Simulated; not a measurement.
# From PBE to G0W0: GeS (puckered)

How far does one-shot GW move the PBE gap of GeS (puckered)?

Main program and level: unnamed code; PBE, then G0W0 on it, plane waves, PAW.

## 1. The starting structure

The cell holds 4 atoms: 2 Ge and 2 S. Its edges and angles: a = 4.300 Å, b = 3.640 Å, c = 32.600 Å, α = 90.0°, β = 90.0°, γ = 90.0°. Vacuum lies along c.

The start is a generated structure, not a measured one. In the band run's own cell and settings the largest force is 0.06 eV/Å. The default PAW set here is soft_2. Its files were made with PBE. The Coulomb interaction is cut off across the vacuum.

## 2. Relaxation

The structure is relaxed first.

This step: DFT, PBE-D3(BJ), plane waves, PAW.

File input.yaml:

```yaml
crystal:
  lattice:
    - [4.3, 0.0, 0.0]
    - [0.0, 3.64, 0.0]
    - [0.0, 0.0, 32.6]
  atoms:
    - { symbol: Ge, position: [0.128, 0.25, 0.4588907975] }
    - { symbol: Ge, position: [0.628, 0.75, 0.5411092025] }
    - { symbol: S, position: [0.498, 0.75, 0.4682046012] }
    - { symbol: S, position: [0.998, 0.25, 0.5317953988] }
  periodic: [true, true, false]
kpoints:
  mp_grid: { grid: [6, 6, 1] }
hamiltonian:
  xc: pbe
  dispersion: d3bj
scf:
  occupations: { method: fermi_dirac, width: 0.02 }
relax:
  f_tol: 0.01
  max_steps: 100
  cell: {}
```

Command:

```
dft run input.yaml --threads 3 --pin off --max-ram 92160MiB --backend cuda --events-out ev --progress --plain --runs-dir out --devices 1 --max-vram 13GiB
```

Numbers of over 12 decimals in the logs are rounded to 6 here.

The program printed:

```text
GPUs: using 1 of 1 available (devices: 1).
Engine: dft, x86_64-unknown-linux-gnu
Pseudopotentials: kind: paw
Pseudopotential: Ge, paw, valence charge 14, recommended cutoff 420 eV (normal), Ge.paw
Pseudopotential: S, paw, valence charge 6, recommended cutoff 420 eV (normal), S.paw
Functional definition: PBE
  parameter kappa = 0.804
  parameter beta = 0.066725
  exchange = pbe_x(kappa = kappa, mu = beta*pi^2/3)
  correlation = pbe_c(beta = beta)
device memory: the entry about to start is reckoned to put 2.7 GiB on a device that reports 52.1 GiB free (of which the cap on the GPU budget leaves the run 13.0 GiB)
GPU FFT provider: cuFFT
GPU libraries: cuBLAS 13.8.2, cuFFT 12.4.0, cuSOLVER 12.3.4
Crystal: 4 atoms, lattice volume = 510.255 Å³
Basis set: ecut = 420 eV, 10003 PW (Γ), exchange–correlation on 60×50×450 points (8 copies of the dense FFT grid, shifted against one another)
Bands: 24, of which v1, the nominal top of the filled ones, is band 20 counted from 1 (19 counted from 0)
Symmetry: 4 space group operations
Space group: Pmn21 (ITA 31), of the structure as read, at distance tolerance 8.0e-5 Å
k-points: 16 of 36 (time reversal used)
Non-local potential: Ge, projectors of the file, l = 0: 2, l = 1: 2, l = 2: 3, l = 3: 1
Non-local potential: S, projectors of the file, l = 0: 2, l = 1: 2, l = 2: 2
PAW form: soft (Blöchl's): semilocal exchange-correlation on the pseudo side does not see the compensation charge
PAW one-centre angular grid: Ge, 590 points (default); XC on 64 Gauss nodes
PAW one-centre angular grid: S, 110 points (default); XC on 64 Gauss nodes
Initial density: superposition of atomic densities (neutral atoms: chi_scale 0, normalization atom), corrected by the library's trained network
Initial wavefunctions: pseudopotential atomic-orbital guess
GPU buffer pool allocated for 168750 grid points (all kernels)
GPU transforms: local potential and band sums: pruned to the plane-wave sphere, on 30×25×225
Functional: x = pbe(κ = 0.804, μ = 0.219515), c = pbe(β = 0.066725)
SCF iter   1: F=—  HF=-10395.889758 eV  |F-HF|=—  |Δ(HF+E_count)|=         —  Δρ=9.32e-4  dr2=7.03e-3  ethr=1.77e-3  ⟨swp⟩=10.5  Hψ=2257  notcnv=0
preconditioner: auto → Resta (q_TF=auto, 1.785 Å⁻¹)  ε∞=1.7  [insulator: Δε(μ)=1.463 eV  Ē_g=8.706 eV  σ=0.020 eV  W_gap=1.00  n_scr=50 (ndim 8)  ℏωp=7.4 eV  f_vac=0.792  D(μ)=0.00/eV (n_scr^D=0)  ε∞_Penn≈1.7  vacuum switching on, ρ_ref=5.5e-3 e/Å³]
SCF iter   2: F=—  HF=-10395.889180 eV  |F-HF|=—  |Δ(HF+E_count)|=   5.78e-4  Δρ=3.97e-4  dr2=1.15e-3  ethr=1.76e-5  ⟨swp⟩=3.3  Hψ=1106  notcnv=0
SCF iter   3: F=—  HF=-10395.889591 eV  |F-HF|=—  |Δ(HF+E_count)|=   4.11e-4  Δρ=1.70e-4  dr2=2.54e-4  ethr=2.88e-6  ⟨swp⟩=3.8  Hψ=908  notcnv=0
SCF iter   4: F=—  HF=-10395.889608 eV  |F-HF|=—  |Δ(HF+E_count)|=   1.62e-5  Δρ=5.23e-5  dr2=2.33e-5  ethr=6.35e-7  ⟨swp⟩=3.1  Hψ=828  notcnv=0
SCF iter   5: F=—  HF=-10395.889688 eV  |F-HF|=—  |Δ(HF+E_count)|=   8.03e-5  Δρ=1.44e-5  dr2=1.14e-6  ethr=5.82e-8  ⟨swp⟩=3.0  Hψ=623  notcnv=0
SCF iter   6: F=—  HF=-10395.889688 eV  |F-HF|=—  |Δ(HF+E_count)|=   3.36e-7  Δρ=6.14e-6  dr2=1.00e-7  ethr=2.86e-9  ⟨swp⟩=2.8  Hψ=746  notcnv=0
SCF iter   7: F=-10395.889688 eV  HF=-10395.889688 eV  |F-HF|=2.02e-8  |Δ(HF+E_count)|=   1.08e-7  Δρ=1.27e-6  dr2=1.11e-8  ethr=2.50e-10  ⟨swp⟩=5.8  Hψ=1613  notcnv=0
SCF 1 converged in 7 iterations: F = -10395.889688 eV  dr2 = 1.11e-8
  greatest PAW one-centre occupation: 0.998 electrons in one spin orbital (limit 2), on the Ge atom at site 1 (counted from 0), in its partial waves of l = 2
relax step   1: F+E_penalty+E_count = -10395.88968836 eV  Δ(F+E_penalty+E_count) = +0.000e0 eV  max|allowed force component| = 1.784e-1 eV/Å  Δτ_max = 0.0000 Å  P = +0.620 N/m  Ω = 510.255 Å³  fix = [c, alpha, beta]  reactions: c +0.000 N/m  (7 SCF iters, dr2 threshold 1.00e-7 eV, accepted)
[... from here on, the SCF cycles and remarks between the steps are left out ...]
relax step   2: F+E_penalty+E_count = -10395.89960055 eV  Δ(F+E_penalty+E_count) = -9.912e-3 eV  max|allowed force component| = 9.734e-2 eV/Å  Δτ_max = 0.0215 Å  P = +0.376 N/m  Ω = 512.710 Å³  energy of the carried Pulay correction = -4.822e-5 eV  fix = [c, alpha, beta]  reactions: c +0.000 N/m  (5 SCF iters, dr2 threshold 4.00e-7 eV, accepted)
relax step   3: F+E_penalty+E_count = -10395.90512522 eV  Δ(F+E_penalty+E_count) = -5.525e-3 eV  max|allowed force component| = 4.528e-2 eV/Å  Δτ_max = 0.0530 Å  P = +0.020 N/m  Ω = 518.151 Å³  energy of the carried Pulay correction = -1.542e-4 eV  fix = [c, alpha, beta]  reactions: c +0.000 N/m  (6 SCF iters, dr2 threshold 4.00e-7 eV, accepted)
relax step   4: F+E_penalty+E_count = -10395.90575190 eV  Δ(F+E_penalty+E_count) = -6.267e-4 eV  max|allowed force component| = 3.817e-2 eV/Å  Δτ_max = 0.0179 Å  P = -0.117 N/m  Ω = 517.011 Å³  energy of the carried Pulay correction = -1.321e-4 eV  fix = [c, alpha, beta]  reactions: c +0.000 N/m  (5 SCF iters, dr2 threshold 1.28e-7 eV, accepted)
relax step   5: F+E_penalty+E_count = -10395.90664147 eV  Δ(F+E_penalty+E_count) = -8.896e-4 eV  max|allowed force component| = 1.480e-2 eV/Å  Δτ_max = 0.0086 Å  P = +0.094 N/m  Ω = 513.991 Å³  energy of the carried Pulay correction = -7.326e-5 eV  fix = [c, alpha, beta]  reactions: c +0.000 N/m  (5 SCF iters, dr2 threshold 9.18e-8 eV, accepted)
relax step   6: F+E_penalty+E_count = -10395.90722772 eV  Δ(F+E_penalty+E_count) = -5.862e-4 eV  max|allowed force component| = 1.085e-2 eV/Å  Δτ_max = 0.0029 Å  P = +0.075 N/m  Ω = 514.268 Å³  energy of the carried Pulay correction = -7.869e-5 eV  fix = [c, alpha, beta]  reactions: c +0.000 N/m  (5 SCF iters, dr2 threshold 6.41e-8 eV, accepted)
relax step   7: F+E_penalty+E_count = -10395.90744350 eV  Δ(F+E_penalty+E_count) = -2.158e-4 eV  max|allowed force component| = 8.807e-4 eV/Å  Δτ_max = 0.0032 Å  P = -0.001 N/m  Ω = 514.539 Å³  energy of the carried Pulay correction = -8.396e-5 eV  fix = [c, alpha, beta]  reactions: c +0.000 N/m  (5 SCF iters, dr2 threshold 2.21e-8 eV, accepted)
relax step   8: F+E_penalty+E_count = -10395.90752638 eV  Δ(F+E_penalty+E_count) = -8.287e-5 eV  max|allowed force component| = 8.815e-4 eV/Å  Δτ_max = 0.0000 Å  P = -0.001 N/m  Ω = 514.539 Å³  fix = [c, alpha, beta]  reactions: c +0.000 N/m  stress off target by 2.26e-2 N/m on what of the cell is left free  SCF on the basis re-selected at this cell (its energy is not comparable with the rows above)  (7 SCF iters)
basis re-selected at this cell: Δ(F+E_penalty+E_count) = -8.287e-5 eV, ΔP = +0.000 N/m vs the last step (what re-selecting the basis moved, of the pressure what is left beyond the Pulay correction that the steps carried, after the strain that the cell walked since its last selection, with what the two solves' SCF thresholds leave and, on support functions, any second-order correction that the steps lacked; it is no m [...]
SCF converged after 7 iterations
Free energy (F): -10395.907526 eV
Harris-Foulkes:  -10395.907526 eV  (|F-HF|=7.06e-10)
Internal energy: -10395.907526 eV  (E = F + TS)
E sigma→0 (E₀):  -10395.907526 eV
Fermi energy:    -4.066941 eV
--- Per-component energies (eV) ---
  E_band       = -788.942142
  E_kinetic    = 431.036848
  E_local      = -66206.475468  (includes V_loc(G=0)·N_el)
  E_nonlocal   = 885.455916
  E_hartree    = 32509.834962
  E_xc         = -343.915020
  E_vxc        = -301.538709  (∫ρ·V_xc dr)
  E_paw        = -5230.226459  (= ΣΔE_a)
  E_vpaw       = -617.091667  (= ΣTr[D̂ρ^β])
  E_aug_tail   = 0.000600  (compensation charges beyond the density's cutoff)
  E_ewald      = 27559.262521
  E_disp       = -0.881427  (pairwise vdW)
  E_smearing   = -0.000000  (= −TS)
  E_closure    = 0.000000  (closes the sum)
  Σ components = -10395.907526   (vs F -10395.907526, Δ=0.00e0)
--- Forces (eV/Å), atoms counted from 1 ---
  atom   1  Ge     0.00088183     0.00000000     0.00082461
  atom   2  Ge     0.00088183     0.00000000    -0.00082461
  atom   3  S     -0.00088126     0.00000000     0.00015322
  atom   4  S     -0.00088126     0.00000000    -0.00015322
  max |Σ_I F_I| component: 1.15e-6 eV/Å
--- 2D stress c σ (N/m, compression-positive) ---
       -0.022570      -0.000000       0.000000
       -0.000000       0.020482       0.000000
        0.000000       0.000000       0.000000
  P = ½ c Tr σ = -0.0010 N/m
--- Band table (eV; the first three rows and the last of 16) ---
  k-point 0: bands = [... 16 lower, -7.9863, -6.6023, -6.5463, -5.0123, -3.1948, -1.9721 (-1.9721°), -1.2586, -0.5628]
  k-point 1: bands = [... 16 lower, -8.0394, -6.8596, -6.1454, -5.1720, -2.9719, -1.9114, -1.1245, -0.9491]
  k-point 2: bands = [... 16 lower, -7.5541, -6.9051, -5.7414, -5.6682, -3.1629, -2.2938, -2.0602, -1.7874]
  k-point 15: bands = [... 16 lower, -8.6009, -8.6009, -6.2996, -6.2996, -1.3082, -1.3082, 0.0412, 0.0412]
  ° read free of the cell's end (the report's vacuum.weakly_bound_levels)
--- Relaxed structure (7 steps of the walk, 7 accepted, 1 SCFs on fresh bases) ---
  F+E_penalty+E_count = -10395.90752638 eV   max|allowed force component| = 8.815e-4 eV/Å   (the final SCF, on the basis selected at the relaxed cell)
  cell:  # Å, volume = 514.5386 Å³
    - [4.277502, 0.0, 0.0]
    - [0.0, 3.689862, 0.0]
    - [0.0, 0.0, 32.6]
  atoms:
    - { symbol: Ge, position: [0.120444, 0.25, 0.460873] }
    - { symbol: Ge, position: [0.620444, 0.75, 0.539127] }
    - { symbol: S, position: [0.505556, 0.75, 0.466800] }
    - { symbol: S, position: [1.005556, 0.25, 0.533200] }
```

Wall time 13 s (1 × NVIDIA H100 80GB HBM3 (shared by 6 runs) with 3 threads of AMD EPYC 7R13 (Zen 3), shared host); peak memory 1.1 GiB.

Relaxation path:

```
step  energy less that of the first step (eV)  largest force component (eV/Å)  volume (Å³)
   1                                   0.0000                          0.1784       510.26
   2                                  -0.0099                          0.0973       512.71
   3                                  -0.0154                          0.0453       518.15
   4                                  -0.0161                          0.0382       517.01
   5                                  -0.0170                          0.0148       513.99
   6                                  -0.0175                          0.0109       514.27
   7                                  -0.0178                          0.0009       514.54
  8*                                  -0.0178                          0.0009       514.54
```

Relaxation steps marked * repeat the geometry before them on a plane-wave basis chosen anew for their cell, so energy and pressure can jump there.

Forces are held to the 4 operations that the run works with; a distortion that breaks them can't arise in this run.

```
cell as run  before  after  change
      a (Å)   4.300  4.278  -0.5 %
      b (Å)   3.640  3.690  +1.4 %
```

The atoms that moved most (Å, along periodic axes as changes of fractional coordinates times the final cell, across vacuum about the mean position):

```
atom      dx     dy      dz  length
 Ge1  -0.032  0.000   0.065   0.072
 Ge2  -0.032  0.000  -0.065   0.072
  S3   0.032  0.000  -0.046   0.056
  S4   0.032  0.000   0.046   0.056
```

The relaxed structure:

```xyz
4
Lattice="4.2775 0.0000 0.0000 0.0000 3.6899 0.0000 0.0000 0.0000 32.6000" Properties=species:S:1:pos:R:3
Ge    0.5152    0.9225   15.0245
Ge    2.6539    2.7674   17.5755
S     2.1625    2.7674   15.2177
S     4.3013    0.9225   17.3823
```

The program's warnings for this run: band table not solved further.

## 3. Bands along the symmetry lines

Levels along a band path and on the mesh show where this functional puts the band edges.

This step: DFT, PBE, plane waves, PAW.

The cell differs from the one that the last finished run ended in (c 32.600 → 28.300 Å).

File input.yaml:

```yaml
crystal:
  lattice:
    - [4.2775017456, 0.0, 0.0]
    - [0.0, 3.6898623799, 0.0]
    - [0.0, 0.0, 28.3]
  atoms:
    - { symbol: Ge, position: [0.1204438303, 0.25, 0.4549281133] }
    - { symbol: Ge, position: [0.6204438303, 0.75, 0.5450718867] }
    - { symbol: S, position: [0.5055561697, 0.75, 0.4617549208] }
    - { symbol: S, position: [1.0055561697, 0.25, 0.5382450792] }
  periodic: [true, true, false]
kpoints:
  mp_grid: { grid: [4, 6, 1] }
  band_path:
    path: [[0, 0, 0], [0.5, 0, 0], [0.5, 0.5, 0], [0, 0.5, 0], [0, 0, 0]]
    npoints: 10
hamiltonian:
  xc: pbe
scf:
  occupations: { method: fermi_dirac, width: 0.02 }
  n_extra_bands: 5
output:
  eigenvalues: true
  forces: true
  stress: true
  write_density: true
  write_potential: true
  elf: true
  volumetric_format: npy
```

The program printed:

```text
[...]
GPUs: using 1 of 1 available (devices: 1).
[...]
GPU FFT provider: cuFFT
GPU libraries: cuBLAS 13.8.2, cuFFT 12.4.0, cuSOLVER 12.3.4
Crystal: 4 atoms, lattice volume = 446.670 Å³
Basis set: ecut = 420 eV, 8765 PW (Γ), exchange–correlation on 60×50×384 points (8 copies of the dense FFT grid, shifted against one another)
Bands: 25, of which v1, the nominal top of the filled ones, is band 20 counted from 1 (19 counted from 0)
Symmetry: 4 space group operations
[...]
k-points: 12 of 24 (time reversal used)
[...]
GPU buffer pool allocated for 144000 grid points (all kernels)
[...]
SCF iter   1: F=—  HF=-10395.031947 eV  |F-HF|=—  |Δ(HF+E_count)|=         —  Δρ=1.05e-3  dr2=9.66e-3  ethr=1.77e-3  ⟨swp⟩=10.5  Hψ=1854  notcnv=0
[...]
SCF iter   7: F=-10395.030343 eV  HF=-10395.030343 eV  |F-HF|=1.35e-8  |Δ(HF+E_count)|=   1.33e-7  Δρ=1.22e-6  dr2=6.93e-9  ethr=2.50e-10  ⟨swp⟩=19.8  Hψ=3225  notcnv=0
SCF 1 converged in 7 iterations: F = -10395.030343 eV  dr2 = 6.93e-9
[...]
NSCF: frozen V_eff on 41 k-points
SCF converged after 7 iterations
Free energy (F): -10395.030343 eV
[...]
Internal energy: -10395.030343 eV  (E = F + TS)
E sigma→0 (E₀):  -10395.030343 eV
Fermi energy:    -4.106877 eV
[...]
--- Forces (eV/Å), atoms counted from 1 ---
  atom   1  Ge     0.00260422     0.00000000    -0.01775989
  atom   2  Ge     0.00260422     0.00000000     0.01775989
  atom   3  S     -0.00260624    -0.00000000    -0.05869366
  atom   4  S     -0.00260624    -0.00000000     0.05869366
  max |Σ_I F_I| component: 4.05e-6 eV/Å
--- 2D stress c σ (N/m, compression-positive) ---
        0.516451       0.000000       0.000000
        0.000000       0.607404       0.000000
        0.000000       0.000000       0.000000
  P = ½ c Tr σ = 0.5619 N/m
--- Band table (eV; the first three rows and the last of 12) ---
  k-point 0: bands = [... 16 lower, -7.9863, -6.6030, -6.5466, -5.0126, -3.1944, -1.9720 (-1.9720°), -1.2582 (-1.2582°), -0.5604, ... 1 higher]
  k-point 1: bands = [... 16 lower, -8.0393, -6.8604, -6.1454, -5.1722, -2.9714, -1.9110, -1.1245 (-1.1245°), -0.9486, ... 1 higher]
  k-point 2: bands = [... 16 lower, -7.5541, -6.9060, -5.7410, -5.6682, -3.1626, -2.2934, -2.0594, -1.7872, ... 1 higher]
  k-point 11: bands = [... 16 lower, -8.6013, -8.6013, -6.2994, -6.2994, -1.3079, -1.3079, 0.0410, 0.0410, ... 1 higher]
  ° read free of the cell's end (the report's vacuum.weakly_bound_levels)
```

Run time: 6 s. Hardware: 1 × NVIDIA H100 80GB HBM3 (shared by 6 runs) with 3 threads; peak memory 1.1 GiB.

In the SCF lines HF is the Harris–Foulkes energy and dr2 the Hartree energy of the density residual, in eV; the loop may stop once dr2 is under the threshold and the program's other checks hold. Hψ counts applications of the Hamiltonian.

Numbers from this step:

| Quantity | Value |
| --- | --- |
| filled bands | 20 |
| gap | 1.585 eV |
| valence top at | k = (0.400, 0.000, 0.000) |
| conduction bottom at | k = (0.000, 0.400, 0.000) |
| least direct gap | 1.818 eV |
| cell height | 28.3 Å |
| thickness between outer atoms | 2.551 Å |
| ionisation potential (top face) | 4.873 eV |
| electron affinity (top face) | 3.288 eV |

Over mesh and path the gap is 1.585 eV, from k = (0.400, 0.000, 0.000) to k = (0.000, 0.400, 0.000). The least direct gap found is 1.818 eV, at k = Γ. On the 4×6×1 mesh alone the same run gives 1.818 eV, so that mesh misses an edge of PBE: 1.818 − 1.585 = +0.233 eV.

The electronic bands at the labelled points (eV, zero at the top of the highest nominally filled band):

```
  point  band 17  band 18  band 19  band 20  band 21  band 22  band 23  band 24
      Γ    -3.11    -1.73    -1.67    -0.14     1.68     2.90     3.61     4.31
halfway    -2.67    -1.69    -0.79    -0.51     2.22     2.46     3.20     3.61
      X    -2.09    -2.09    -0.39    -0.39     2.24     2.24     3.44     3.44
halfway    -2.60    -2.60    -1.09    -1.09     3.24     3.24     4.15     4.15
      S    -3.73    -3.73    -1.43    -1.43     3.56     3.56     4.91     4.91
halfway    -2.92    -2.92    -1.28    -1.28     2.76     2.76     3.94     3.94
      Y    -2.25    -2.25    -1.00    -1.00     1.88     1.88     2.64     2.64
halfway    -2.97    -2.01    -1.04    -0.52     2.19     2.23     3.39     3.69
      Γ    -3.11    -1.73    -1.67    -0.14     1.68     2.90     3.61     4.31
```

Electrostatic potential energy in the ca plane at fractional y = 0.250, with atoms of Ge and S within 0.2 Å of it. With pseudopotentials it is smooth inside the atoms' cores, unlike the true potential.

Ten even steps from '0' (-37 eV) to '9' (0 eV), each cell a mean:
```
99999999999999999998743578500028999999999999
99999999999999999999988899842268999999999999
99999999999999999999999999988889999999999999
99999999999999999999999999999999999999999999
99999999999999999999999999999999999999999999
99999999999999999999999999999999999999999999
99999999999999999999877889999999999999999999
99999999999999999998632378999999999999999999
99999999999999999997200048865589999999999999
99999999999999999996100027610038999999999999
99999999999999999997300047401017999999999999
```
Columns run along c (16.0 Å, from fractional 0.18 to 0.74 of the cell; values clipped at the 3rd and 97th percentile), rows up along a (4.3 Å). Atoms in or near the plane, at fractional coordinates: Ge at (0.45, 0.12), S at (0.54, 0.01).

Valence density in the ca plane at fractional y = 0.250, with atoms of Ge and S within 0.2 Å of it. It is the smooth field of the valence electrons, not physical close to the nuclei.

Ten steps, logarithmic in the rise over the least value, from '0' (0 e/Å³) to '9' (38 e/Å³), each cell a mean:
```
00000000000000000000122111222221000000000000
00000000000000000000000000122211000000000000
00000000000000000000000000011110000000000000
00000000000000000000000000000000000000000000
00000000000000000000000000000000000000000000
00000000000000000000000000000000000000000000
00000000000000000000001000000000000000000000
00000000000000000000122110001000000000000000
00000000000000000001267511112210000000000000
00000000000000000001389721222221000000000000
00000000000000000001256421221221000000000000
```
Columns run along c (16.0 Å, from fractional 0.18 to 0.74 of the cell), rows up along a (4.3 Å). Atoms in or near the plane, at fractional coordinates: Ge at (0.45, 0.12), S at (0.54, 0.01).

(Part 1 of 2 ends here.)

[Paths, hosts, dates, memory and timing lines, banners, echoed tables and standing remarks are left out of the program output.]

[Logs are printed without paths, hosts, clocks, repeated set-up lines and the standing remarks that a program may print on its own settings, such as how far it seeks lower states.]

[Runs of the session that timed out or met a known fault of the program may be left out.]

[Cells called generated may have been cut or substituted from an entry of the Crystallography Open Database or the Materials Project.]

[Hosts, paths, dates, database ids (printed as entryN), source tags and the programs' standing remarks are cut or masked in the printed files.]
